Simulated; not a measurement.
# blue phosphorene bilayer, AA: dipole of the cell against applied field, fitted and tested on a withheld row

System: blue phosphorene bilayer, AA, 4 P in the cell. Cell as run: a = 3.221, b = 3.221, c = 23.609 Å, angles 90.0, 90.0, 120.0°, 4 atoms. From the study “Blue phosphorene bilayer (AA) in a perpendicular field”.

Method: plane-wave DFT, LDA, built-in PAW; response to a field along the normal, atoms held. The program's warnings: xc potential rough in thin density. Semilocal functionals give gaps that are too small, and excitons are not included.

Results; the value marked ? is withheld:

```csv
applied field (V/Å),dipole of the cell (e·Å)
-0.3,-0.1136
-0.1,?
0,0.0000
0.1,0.0379
0.5,0.1897
```

Fit the rows given and predict the dipole of the cell at applied field = -0.1 V/Å.

**Law.** In a weak field the induced dipole is proportional to the field, so the points should lie on a straight line whose intercept is the permanent dipole. In symbols, p = c0 + c1 F, with dipole of the cell in e·Å.

**Fit.** Least squares on 4 rows: the means are 0.075 for F and 0.0285 for the value; the sums about the means are Sxx = 0.3275 and Sxy = 0.12417. So c1 = Sxy/Sxx = 0.379145 and c0 = 0.0285 − c1 × 0.075 = 6.4122e-5.

```csv
applied field (V/Å),computed,fit,computed − fit
-0.3,-0.1136,-0.11368,0.00008
0,0.0000,0.00006,-0.00006
0.1,0.0379,0.03798,-0.00008
0.5,0.1897,0.18964,0.00006
```

The slope, 0.379 e Å²/V, is the response of the cell; times 14.40 eV Å it is a polarisability volume α of 5.46 Å³. Over the cell's area of 8.985 Å², 4πα/A = 7.64 Å, which in a slab model is d (1 − 1/ε).

**Prediction.** At applied field = -0.1 V/Å the law predicts -0.03785 e·Å. The computed value is -0.0379 e·Å, within one unit of its last digit of the prediction. The row lies between fitted rows, so this is an interpolation. The miss is of the size of the rounding of the printed values.

Measured cost of this study's runs, whether or not they are used above (LDA, P, 4 atoms, k-mesh 18×18×1, cutoff 420 eV), all on 2 threads of Arm Neoverse N1, shared host:

| run | runs | wall time |
| --- | --- | --- |
| SCF, bands and DOS | 2 | 48 s each |
| SCF and bands | 3 | 19 to 20 s each |

[Logs are printed without paths, hosts, clocks, repeated set-up lines and the standing remarks that a program may print on its own settings, such as how far it seeks lower states.]

[Hosts, paths, dates, database ids (printed as entryN), source tags and the programs' standing remarks are cut or masked in the printed files.]

[Maps of the electrostatic potential energy from the program leave out the sawtooth potential of an applied field or a dipole correction, so their vacuum need not be flat; planar profiles and work functions include it.]
